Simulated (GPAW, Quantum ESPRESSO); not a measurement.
# Nb L₃ ELNES/XANES of NbRu (Pm-3m) from DFT, part 3 of 4

Do two independent programs agree on the Nb L₃ edge of NbRu (Pm-3m)? The same cell and functional are run with XSpectra and with GPAW.

Quantum ESPRESSO 7.5 and GPAW 26.7.0; core-hole supercells, plane-wave PAW LDA.

So far. Step 7 (Spectrum with XCH, Nb atom 2 (Quantum ESPRESSO)): Main maxima below 30 eV (height): 0.6 eV (3.00), 15.0 eV (0.91), 18.9 eV (0.77) and 23.9 eV (0.86).  Step 8 (Ground state of the crystal (GPAW)): The mesh shows no gap, so the system is treated as a metal and the core electron is put at the Fermi level (neutral cell).

## Step 9: Spectrum without a core hole, Nb atom 2 (GPAW)

Level of this step: X-ray absorption from dipole matrix elements to empty bands, plane-wave PAW LDA (GPAW).

Without a hole the spectrum is the empty density of states of the right symmetry on the absorber, weighted by matrix elements. It needs only the small cell and serves as the baseline. The data set with a hole of occupation 0 only carries the core orbital.

xas.py reads:

```python
import numpy as np
from ase import Atoms
from ase.parallel import parprint, paropen
from gpaw import GPAW, PW, FermiDirac, Mixer, MixerDif, setup_paths
from gpaw.test import gen
setup_paths.insert(0, '.')
gen('Nb', name='nch2p', xcname='LDA', corehole=(2, 1, 0), write_xml=True)
from gpaw.mpi import world
world.barrier()

atoms = Atoms('RuNb',
    cell=[[3.184, 0, 0],
     [0, 3.184, 0],
     [0, 0, 3.184]],
    scaled_positions=[[0.5, 0.5, 0.5],
     [0, 0, 0]],
    pbc=True)
atoms.calc = calc = GPAW(legacy_gpaw=True, mode=PW(500), xc='LDA', setups={1: 'nch2p'},
    kpts={'size': (11, 11, 11), 'gamma': True}, occupations=FermiDirac(0.1),
    charge=0, mixer=Mixer(0.1, 5, 50), maxiter=150,
    convergence={'density': 0.0001}, txt='scf.txt')
energy = atoms.get_potential_energy() + calc.get_reference_energy()
ef = calc.get_fermi_level()
out = dict(energy=energy, fermi=ef, forces=atoms.get_forces().tolist())
parprint(f'all-electron energy {energy:.4f} eV, Fermi level {ef:.4f} eV')
ev = np.array([[calc.get_eigenvalues(k, s) for k in range(len(calc.get_ibz_k_points()))] for s in range(calc.get_number_of_spins())])
out['homo'], out['lumo'], out['counts'] = ev[ev < ef].max(), ev[ev > ef].min(), sorted(set((ev < ef).sum((0, 2)).tolist()))
out['filled'] = (ev[:, 0] < ef).sum(1).tolist()

from ase.units import Ha
from gpaw.xas import dipole_matrix_elements
nb = int(calc.get_number_of_electrons() / 2) + 33
top = nb
nscf = calc.fixed_density(kpts={'size': (10, 10, 10), 'gamma': True},
    convergence={'eigenstates': 1.0}, txt='nscf.txt')
nscf.diagonalize_full_hamiltonian(nbands=nb)
cell = atoms.cell.array
ops = [cell.T @ U.T @ np.linalg.inv(cell.T) for U in nscf.wfs.kd.symmetry.op_scc]
E = np.arange(-25, 34, 0.1)
fwhm = np.interp(E, [4, 25], [1.66, 3.5])
Y, X, zero, highest = 0, 0, 1e9, 1e9
for spin in range(nscf.get_number_of_spins()):
    wfs = nscf.wfs
    A = dipole_matrix_elements(wfs.setups[1])
    eps = np.zeros((wfs.kd.nibzkpts, nb))
    d = np.zeros((3, A.shape[1], wfs.kd.nibzkpts, nb), complex)
    for kpt in wfs.kpt_u:
        if kpt.s == spin and 1 in kpt.P_ani:
            eps[kpt.k] = kpt.eps_n * Ha
            d[:, :, kpt.k] = (kpt.weight * wfs.nspins / 2) ** 0.5 * np.inner(A, kpt.P_ani[1])
    world.sum(eps)
    world.sum(d)
    T = np.einsum('amkn,bmkn->abkn', d, d.conj()).real
    T = sum(np.einsum('ai,ijkn,bj->abkn', R, T, R) for R in ops) / len(ops)
    empty = eps > ef
    zero, highest = min(zero, eps[empty].min()), min(highest, eps[:, top - 1].min())
    lines = [(eps, T, empty)] if spin == 0 else lines + [(eps, T, empty)]
for eps, T, empty in lines:
    f = np.einsum('aakn->akn', T).reshape(3, -1)
    x = eps.ravel() - zero
    w = np.interp(x, E, fwhm) / 2.35482
    g = np.exp(-0.5 * ((E[:, None] - x) / w) ** 2) / (w * (2 * np.pi) ** 0.5)
    Y = Y + (f * empty.ravel()) @ g.T
    X = X + (f * ~empty.ravel()) @ g.T
out.update(E=E.round(2).tolist(), xas=Y.tolist(), xes=X.tolist(), zero=zero, valid=highest - zero, nk=len(eps), nb=nb)
for i in range(0, len(E), 10):
    parprint(f'{E[i]:7.2f}', *(f'{v:10.3e}' for v in Y[:, i]))
import json
with paropen('out.json', 'w') as f:
    json.dump(out, f)
```

Launch:

```bash
$ OMP_NUM_THREADS=1 mpirun -n 4 gpaw python xas.py
```

Numbers of over 12 decimals in the logs are rounded to 6 here.

Log:

```text
Input parameters:
  convergence: {density: 0.0001}
  kpts: {gamma: True,
         size: (11, 11, 11)}
  maxiter: 150
  mixer: {backend: pulay,
          beta: 0.1,
          method: separate,
          nmaxold: 5,
          weight: 50}
  mode: {ecut: 500.0,
         name: pw}
  occupations: {fixmagmom: False,
                name: fermi-dirac,
                width: 0.1}
  setups: {1: nch2p}

Initialize ...

[...]
*d    :     0.882110
--------------------------------

Diagonalizing with gridspacing h=0.050

state   all-electron     PAW
-------------------------------
4s:      -2.147256    -2.147715
4p:      -1.272113    -1.273042
4d:      -0.117890    -0.118306
*f:                    0.064407
-------------------------------
all-electron energy -226941.5468 eV, Fermi level 12.3521 eV
[...]
32.00  1.097e-05  1.097e-05  1.097e-05
  33.00  1.065e-05  1.065e-05  1.065e-05
[key lines of the parts left out:]
Converged after 16 iterations.
Dipole moment: (0.000000, -0.000000, -0.000000) |e|*Ang
Free energy:    -22.651098
Fermi level: 12.35212
```

The Nb L₃ spectrum, Nb atom 2, no core hole (energy from the lowest empty level; intensity scaled to a mean of 1 over the first 20 eV):

```
E (eV)  intensity
  -2.0       0.01
  -1.5       0.05
  -1.0       0.25
  -0.5       0.80
   0.0       1.67
   0.5       2.47
   1.0       2.77
   1.5       2.64
   2.0       2.57
   2.5       2.70
   3.0       2.61
   3.5       2.09
   4.0       1.48
   4.5       1.09
   5.0       0.87
   5.5       0.72
   6.0       0.60
   6.5       0.51
   7.0       0.44
   7.5       0.38
   8.0       0.35
   8.5       0.37
   9.0       0.44
   9.5       0.56
  10.0       0.68
  10.5       0.75
  11.0       0.79
  11.5       0.81
  12.0       0.82
  12.5       0.80
  13.0       0.77
  13.5       0.71
  14.0       0.64
  14.5       0.58
  15.0       0.53
  15.5       0.49
  16.0       0.47
  16.5       0.48
  17.0       0.51
  17.5       0.56
  18.0       0.64
  18.5       0.70
  19.0       0.74
  19.5       0.71
  20.0       0.65
  20.5       0.56
  21.0       0.48
  21.5       0.43
  22.0       0.41
  22.5       0.42
  23.0       0.44
  23.5       0.45
  24.0       0.47
  24.5       0.47
  25.0       0.47
  25.5       0.47
  26.0       0.48
  26.5       0.51
  27.0       0.53
  27.5       0.55
  28.0       0.56
  28.5       0.55
  29.0       0.54
  29.5       0.52
  30.0       0.52
  30.5       0.53
  31.0       0.55
  31.5       0.57
  32.0       0.59
```

Main maxima below 30 eV (height): 1.0 eV (2.77), 2.6 eV (2.72), 12.0 eV (0.82) and 19.0 eV (0.74). 

The same matrix elements for filled bands give the Nb L₃ emission of Nb atom 2 (ground-state approximation; energy from the lowest empty level, largest value 1):

```csv
E (eV),emission
-24.00,0.00
-23.25,0.00
-22.50,0.00
-21.75,0.00
-21.00,0.00
-20.25,0.00
-19.50,0.00
-18.75,0.00
-18.00,0.00
-17.25,0.00
-16.50,0.00
-15.75,0.00
-15.00,0.00
-14.25,0.00
-13.50,0.00
-12.75,0.00
-12.00,0.00
-11.25,0.00
-10.50,0.00
-9.75,0.00
-9.00,0.00
-8.25,0.00
-7.50,0.01
-6.75,0.03
-6.00,0.16
-5.25,0.45
-4.50,0.78
-3.75,0.97
-3.00,0.97
-2.25,0.79
-1.50,0.56
-0.75,0.51
0.00,0.45
0.75,0.18
1.50,0.03
2.25,0.00
3.00,0.00
```

Emission maxima: -3.4 eV (1.00).

## Step 10: Supercell without a hole, the energy reference (GPAW)

Total energies of two programs can't be mixed, so the cell and mesh of GPAW's hole run get a reference energy of their own.

scf.py reads:

```python
import numpy as np
from ase import Atoms
from ase.parallel import parprint, paropen
from gpaw import GPAW, PW, FermiDirac, Mixer, MixerDif, setup_paths
from gpaw.test import gen
setup_paths.insert(0, '.')
gen('Nb', name='nch2p', xcname='LDA', corehole=(2, 1, 0), write_xml=True)
from gpaw.mpi import world
world.barrier()

atoms = Atoms('Ru4Nb4',
    cell=[[3.184, 3.184, 3.184],
     [-3.184, 3.184, -3.184],
     [-3.184, 3.184, 3.184]],
    scaled_positions=[[0.5, 0, 0],
     [0, 0.5, 0],
     [0.5, 0.5, 0.5],
     [0, 0, 0.5],
     [0, 0, 0],
     [0.5, 0.5, 0],
     [0, 0.5, 0.5],
     [0.5, 0, 0.5]],
    pbc=True)
atoms.calc = calc = GPAW(legacy_gpaw=True, mode=PW(500), xc='LDA', setups={4: 'nch2p'},
    kpts={'size': (6, 6, 6), 'gamma': True}, occupations=FermiDirac(0.1),
    charge=0, mixer=Mixer(0.1, 5, 50), maxiter=150,
    convergence={'density': 0.0001}, txt='scf.txt')
energy = atoms.get_potential_energy() + calc.get_reference_energy()
ef = calc.get_fermi_level()
out = dict(energy=energy, fermi=ef, forces=atoms.get_forces().tolist())
parprint(f'all-electron energy {energy:.4f} eV, Fermi level {ef:.4f} eV')
ev = np.array([[calc.get_eigenvalues(k, s) for k in range(len(calc.get_ibz_k_points()))] for s in range(calc.get_number_of_spins())])
out['homo'], out['lumo'], out['counts'] = ev[ev < ef].max(), ev[ev > ef].min(), sorted(set((ev < ef).sum((0, 2)).tolist()))
out['filled'] = (ev[:, 0] < ef).sum(1).tolist()
import json
with paropen('out.json', 'w') as f:
    json.dump(out, f)
```

Launch:

```bash
$ OMP_NUM_THREADS=1 mpirun -n 4 gpaw python scf.py
```

Log:

```text
Input parameters:
  convergence: {density: 0.0001}
  kpts: {gamma: True,
         size: (6, 6, 6)}
  maxiter: 150
  mixer: {backend: pulay,
          beta: 0.1,
          method: separate,
          nmaxold: 5,
          weight: 50}
  mode: {ecut: 500.0,
         name: pw}
  occupations: {fixmagmom: False,
                name: fermi-dirac,
                width: 0.1}
  setups: {4: nch2p}

Initialize ...

[...]
5s(1) :    -0.154075     0.979287
4p(6) :    -1.272113     0.378028
5p(0) :    -0.044881     0.981254
4d(4) :    -0.117890     0.772277
*d    :     0.882110
--------------------------------

Diagonalizing with gridspacing h=0.050

state   all-electron     PAW
-------------------------------
4s:      -2.147256    -2.147715
4p:      -1.272113    -1.273042
4d:      -0.117890    -0.118306
*f:                    0.064407
-------------------------------
all-electron energy -907766.1601 eV, Fermi level 12.3588 eV
[key lines of the parts left out:]
Converged after 17 iterations.
Dipole moment: (0.000000, -0.000000, -0.000000) |e|*Ang
Free energy:    -90.592082
Fermi level: 12.35879
```

Reference energy: -907766.160 eV with the cores included.

## Step 11: Spectrum with XCH, Nb atom 2 (GPAW)

The holes are 5.5 Å apart. The excited electron is kept in the cell, where it fills the lowest empty states and screens the hole. After the field has converged, empty bands are computed with the density fixed and the dipole matrix elements are summed.

xas.py, as its differences from that of step 9:

```diff
@@ -6,3 +6,3 @@
 setup_paths.insert(0, '.')
-gen('Nb', name='nch2p', xcname='LDA', corehole=(2, 1, 0), write_xml=True)
+gen('Nb', name='fch2p', xcname='LDA', corehole=(2, 1, 1), write_xml=True)
 from gpaw.mpi import world
@@ -10,12 +10,18 @@
 
-atoms = Atoms('RuNb',
-    cell=[[3.184, 0, 0],
-     [0, 3.184, 0],
-     [0, 0, 3.184]],
-    scaled_positions=[[0.5, 0.5, 0.5],
-     [0, 0, 0]],
+atoms = Atoms('Ru4Nb4',
+    cell=[[3.184, 3.184, 3.184],
+     [-3.184, 3.184, -3.184],
+     [-3.184, 3.184, 3.184]],
+    scaled_positions=[[0.5, 0, 0],
+     [0, 0.5, 0],
+     [0.5, 0.5, 0.5],
+     [0, 0, 0.5],
+     [0, 0, 0],
+     [0.5, 0.5, 0],
+     [0, 0.5, 0.5],
+     [0.5, 0, 0.5]],
     pbc=True)
-atoms.calc = calc = GPAW(legacy_gpaw=True, mode=PW(500), xc='LDA', setups={1: 'nch2p'},
-    kpts={'size': (11, 11, 11), 'gamma': True}, occupations=FermiDirac(0.1),
-    charge=0, mixer=Mixer(0.1, 5, 50), maxiter=150,
+atoms.calc = calc = GPAW(legacy_gpaw=True, mode=PW(500), xc='LDA', setups={4: 'fch2p'},
+    kpts={'size': (6, 6, 6), 'gamma': True}, occupations=FermiDirac(0.1),
+    charge=-1, mixer=Mixer(0.1, 5, 50), maxiter=150,
     convergence={'density': 0.0001}, txt='scf.txt')
@@ -31,10 +37,9 @@
 from gpaw.xas import dipole_matrix_elements
-nb = int(calc.get_number_of_electrons() / 2) + 33
-top = nb
-nscf = calc.fixed_density(kpts={'size': (10, 10, 10), 'gamma': True},
-    convergence={'eigenstates': 1.0}, txt='nscf.txt')
-nscf.diagonalize_full_hamiltonian(nbands=nb)
+nb = int(calc.get_number_of_electrons() / 2) + 120
+top, nb = nb, nb + 8 + nb // 12
+nscf = calc.fixed_density(kpts={'size': (7, 7, 7), 'gamma': True}, nbands=nb,
+    convergence={'bands': top, 'eigenstates': 1e-5}, maxiter=60, txt='nscf.txt')
 cell = atoms.cell.array
 ops = [cell.T @ U.T @ np.linalg.inv(cell.T) for U in nscf.wfs.kd.symmetry.op_scc]
-E = np.arange(-25, 34, 0.1)
+E = np.arange(-6, 34, 0.1)
 fwhm = np.interp(E, [4, 25], [1.66, 3.5])
@@ -43,3 +48,3 @@
     wfs = nscf.wfs
-    A = dipole_matrix_elements(wfs.setups[1])
+    A = dipole_matrix_elements(wfs.setups[4])
     eps = np.zeros((wfs.kd.nibzkpts, nb))
@@ -47,5 +52,5 @@
     for kpt in wfs.kpt_u:
-        if kpt.s == spin and 1 in kpt.P_ani:
+        if kpt.s == spin and 4 in kpt.P_ani:
             eps[kpt.k] = kpt.eps_n * Ha
-            d[:, :, kpt.k] = (kpt.weight * wfs.nspins / 2) ** 0.5 * np.inner(A, kpt.P_ani[1])
+            d[:, :, kpt.k] = (kpt.weight * wfs.nspins / 2) ** 0.5 * np.inner(A, kpt.P_ani[4])
     world.sum(eps)
```

Launch:

```bash
$ OMP_NUM_THREADS=1 mpirun -n 4 gpaw python xas.py
```

Log:

```text
Input parameters:
  charge: -1
  convergence: {density: 0.0001}
  kpts: {gamma: True,
         size: (6, 6, 6)}
  maxiter: 150
  mixer: {backend: pulay,
          beta: 0.1,
          method: separate,
          nmaxold: 5,
          weight: 50}
  mode: {ecut: 500.0,
         name: pw}
  occupations: {fixmagmom: False,
                name: fermi-dirac,
                width: 0.1}
  setups: {4: fch2p}

Initialize ...

[... PAW data sets ...]

Reference energy: -905277.112228  # eV

Spin-paired calculation

[... convergence settings ...]
Symmetries present (total): 48
  [... symmetry matrices ...]

216 k-points: 6 x 6 x 6 Monkhorst-Pack grid + [1/12,1/12,1/12]
16 k-points in the irreducible part of the Brillouin zone
       k-points in crystal coordinates                weights
   0:     0.00000000    0.00000000    0.00000000          1/216
   1:     0.16666667    0.00000000    0.16666667         12/216
   2:     0.16666667    0.16666667    0.16666667          6/216
   3:     0.33333333    0.00000000    0.16666667         24/216
   4:     0.33333333    0.00000000    0.33333333         12/216
   5:     0.33333333    0.16666667    0.33333333         24/216
   6:     0.33333333    0.33333333   -0.16666667         12/216
   7:     0.33333333    0.33333333    0.00000000          8/216
   8:     0.33333333    0.33333333    0.33333333          6/216
   9:     0.50000000    0.16666667   -0.16666667          8/216
          ...
  15:     0.50000000    0.50000000    0.50000000          1/216

Wave functions: Plane wave expansion
  Cutoff energy: 500.000 eV
  Number of coefficients (min, max): 3250, 3319
  Pulay-stress correction: 0.000000 eV/Ang^3 (de/decut=0.000000)
  Using FFTW library
  Wavefunction extrapolation:
    Improved wavefunction reuse through dual PAW basis

Occupation numbers: Fermi-Dirac:
  width: 0.1000  # eV

Eigensolver
   Davidson(niter=2)

Densities:
  Coarse grid: 30*30*30 grid
  Fine grid: 60*60*60 grid
  Total Charge: 0.000000

Density mixing:
  Method: separate
  Backend: pulay
  Linear mixing parameter: 0.1
  old densities: 5
  Width of damping distribution: 1.1
  Damping of long wavelength oscillations: 50

[... Hamiltonian set-up ...]
Number of atoms: 8
Number of atomic orbitals: 104
Number of bands in calculation: 75
Number of valence electrons: 117
Bands to converge: occupied

... initialized

Initializing position-dependent things.

Density initialized from atomic densities
Creating initial wave functions:
  75 bands from LCAO basis set

                 Nb
              Ru
            Ru      Ru

         Nb      Nb
               Nb
            Ru

Atomic positions and initial magnetic moments

Positions:
   0 Ru     1.592000    1.592000    1.592000    ( 0.0000,  0.0000,  0.0000)
   1 Ru    -1.592000    1.592000   -1.592000    ( 0.0000,  0.0000,  0.0000)
   2 Ru    -1.592000    4.776000    1.592000    ( 0.0000,  0.0000,  0.0000)
   3 Ru    -1.592000    1.592000    1.592000    ( 0.0000,  0.0000,  0.0000)
   4 Nb     0.000000    0.000000    0.000000    ( 0.0000,  0.0000,  0.0000)
   5 Nb     0.000000    3.184000    0.000000    ( 0.0000,  0.0000,  0.0000)
   6 Nb    -3.184000    3.184000    0.000000    ( 0.0000,  0.0000,  0.0000)
   7 Nb     0.000000    3.184000    3.184000    ( 0.0000,  0.0000,  0.0000)

Unit cell:
           periodic     x           y           z      points  spacing
  1. axis:    yes    3.184000    3.184000    3.184000    30     0.1501
  2. axis:    yes   -3.184000    3.184000   -3.184000    30     0.1501
  3. axis:    yes   -3.184000    3.184000    3.184000    30     0.1501

  Lengths:   5.514850   5.514850   5.514850
  Angles:   70.528779  70.528779 109.471221

Effective grid spacing dv^(1/3) = 0.1685

iter:   1  -110.936222
iter:   2  -103.629267   -0.76  -1.09
iter:   3  -101.185778   -1.44  -1.22
iter:   4   -98.185611   -0.75  -1.32
iter:   5   -98.370120   -2.27  -1.83
iter:   6   -98.469843   -2.02  -1.81
iter:   7   -98.187057   -2.31  -1.98
iter:   8   -98.182923   -2.90  -2.80
iter:   9   -98.183180c  -4.27  -3.06
iter:  10   -98.187123c  -3.80  -3.17
iter:  11   -98.183275c  -4.03  -2.98
iter:  12   -98.183488c  -5.75  -3.74
iter:  13   -98.183284c  -5.36  -3.69
iter:  14   -98.183307c  -6.26  -4.57c
iter:  15   -98.183296c  -7.21  -4.59c
iter:  16   -98.183304c  -7.69c -4.61c

Converged after 16 iterations.

Dipole moment: (0.000000, -0.000000, -0.000000) |e|*Ang

Energy contributions relative to reference atoms: (reference = -905277.112228)

Kinetic:        -44.181684
Potential:       +5.693166
External:        +0.000000
XC:             -58.232148
Entropy (-ST):   -0.472305
Local:           -1.226486
SIC:             +0.000000
--------------------------
Free energy:    -98.419456
Extrapolated:   -98.183304

Showing only first 2 kpts
 Kpt  Band  Eigenvalues  Occupancy
  0    56     12.75676    0.00386
  0    57     12.75676    0.00386
  0    58     13.25431    0.00003
  0    59     13.25431    0.00003

  1    56     12.28460    0.35695
  1    57     12.36583    0.17589
  1    58     12.62405    0.01447
[...]
Fermi level: 12.13193

No gap
No difference between direct/indirect transitions

Forces in eV/Ang:
  0 Ru    0.00000   -0.00000   -0.00000
  1 Ru    0.00000    0.00000    0.00000
  2 Ru    0.00000   -0.00000    0.00000
  3 Ru    0.00000    0.00000    0.00000
  4 Nb   -0.00000    0.00000    0.00000
  5 Nb    0.00000    0.00000    0.00000
  6 Nb    0.00000   -0.00000    0.00000
  7 Nb   -0.00000    0.00000   -0.00000
Scalar-relativistic atomic LDA calculation for Nb (Niobium, Z=41)
Core hole in 2p state (2p occupation: 5.0)
750 radial gridpoints.
|------------------------------------------------|
|------------------------------------------------|
[... the atom generator's iteration count ...]

Energy contributions:
-------------------------
Kinetic:    +3834.748625
XC:          -110.463744
Potential:  -7450.550869
-------------------------
Total:      -3726.265988

state      eigenvalue         ekin         rmax
-----------------------------------------------
1s^2.0 :  -695.509026   875.489633        0.024
2s^2.0 :   -99.981726   179.335408        0.133
2p^5.0 :   -90.163761   173.145054        0.106
3s^2.0 :   -17.404259    47.824774        0.391
3p^6.0 :   -14.083798    44.572625        0.382
3d^10.0:    -8.600976    40.072350        0.322
4s^2.0 :    -2.669033    10.970190        0.999
4p^6.0 :    -1.758002     8.941794        1.076
4d^4.0 :    -0.486098     4.604147        1.348
5s^1.0 :    -0.406661     1.556746        2.750
5p^0.0 :    -0.251872     1.010601        3.376
-----------------------------------------------
(units: Bohr and Hartree)

Generating PAW setup
Kinetic energy of the core from tauc = 3809.567200001265
Cutoffs:
rc(s)=2.500
rc(p)=2.500
rc(d)=2.350
rc(vbar)=2.410
rc(comp)=2.400
rc(nct)=2.500

Kinetic energy of the core states: 3739.184151
Charge: 1.0
Core electrons: 27.0
Valence electrons: 13.0
Pseudo-core charge: 0.000259
Shape function alpha=1.736
Pseudo-electron charge 6.179870
state    eigenvalue         norm
--------------------------------
4s(2) :    -2.669033     0.376689
5s(1) :    -0.406661     0.988049
4p(6) :    -1.758002     0.308854
5p(0) :    -0.251872     0.970220
4d(4) :    -0.486098     0.646265
*d    :     0.513902
--------------------------------

Diagonalizing with gridspacing h=0.050

state   all-electron     PAW
-------------------------------
4s:      -2.669033    -2.669484
4p:      -1.758002    -1.758878
4d:      -0.486098    -0.486625
*f:                   -0.027948
-------------------------------
all-electron energy -905375.2955 eV, Fermi level 12.1319 eV
[...]
31.00  9.283e-06  9.283e-06  9.283e-06
  32.00  9.838e-06  9.838e-06  9.838e-06
  33.00  9.278e-06  9.278e-06  9.278e-06
```

(Continued in part 4 of 4.)

[Banner, clock and machine lines of the logs are left out without a mark of their own.]

[Logs are printed without paths, hosts, clocks, repeated set-up lines and the standing remarks that a program may print on its own settings, such as how far it seeks lower states.]

[Hosts, paths, dates, database ids (printed as entryN), source tags and the programs' standing remarks are cut or masked in the printed files.]

[Lists of maxima count a maximum above −3 eV only where it reaches 4 % of the highest in the window and stands out from its surroundings by 2 % of it (1.5 % where it reaches 55 %); shoulders and weaker maxima are passed over, and of the rest the first, up to two pre-edge ones and the few strongest are named.]
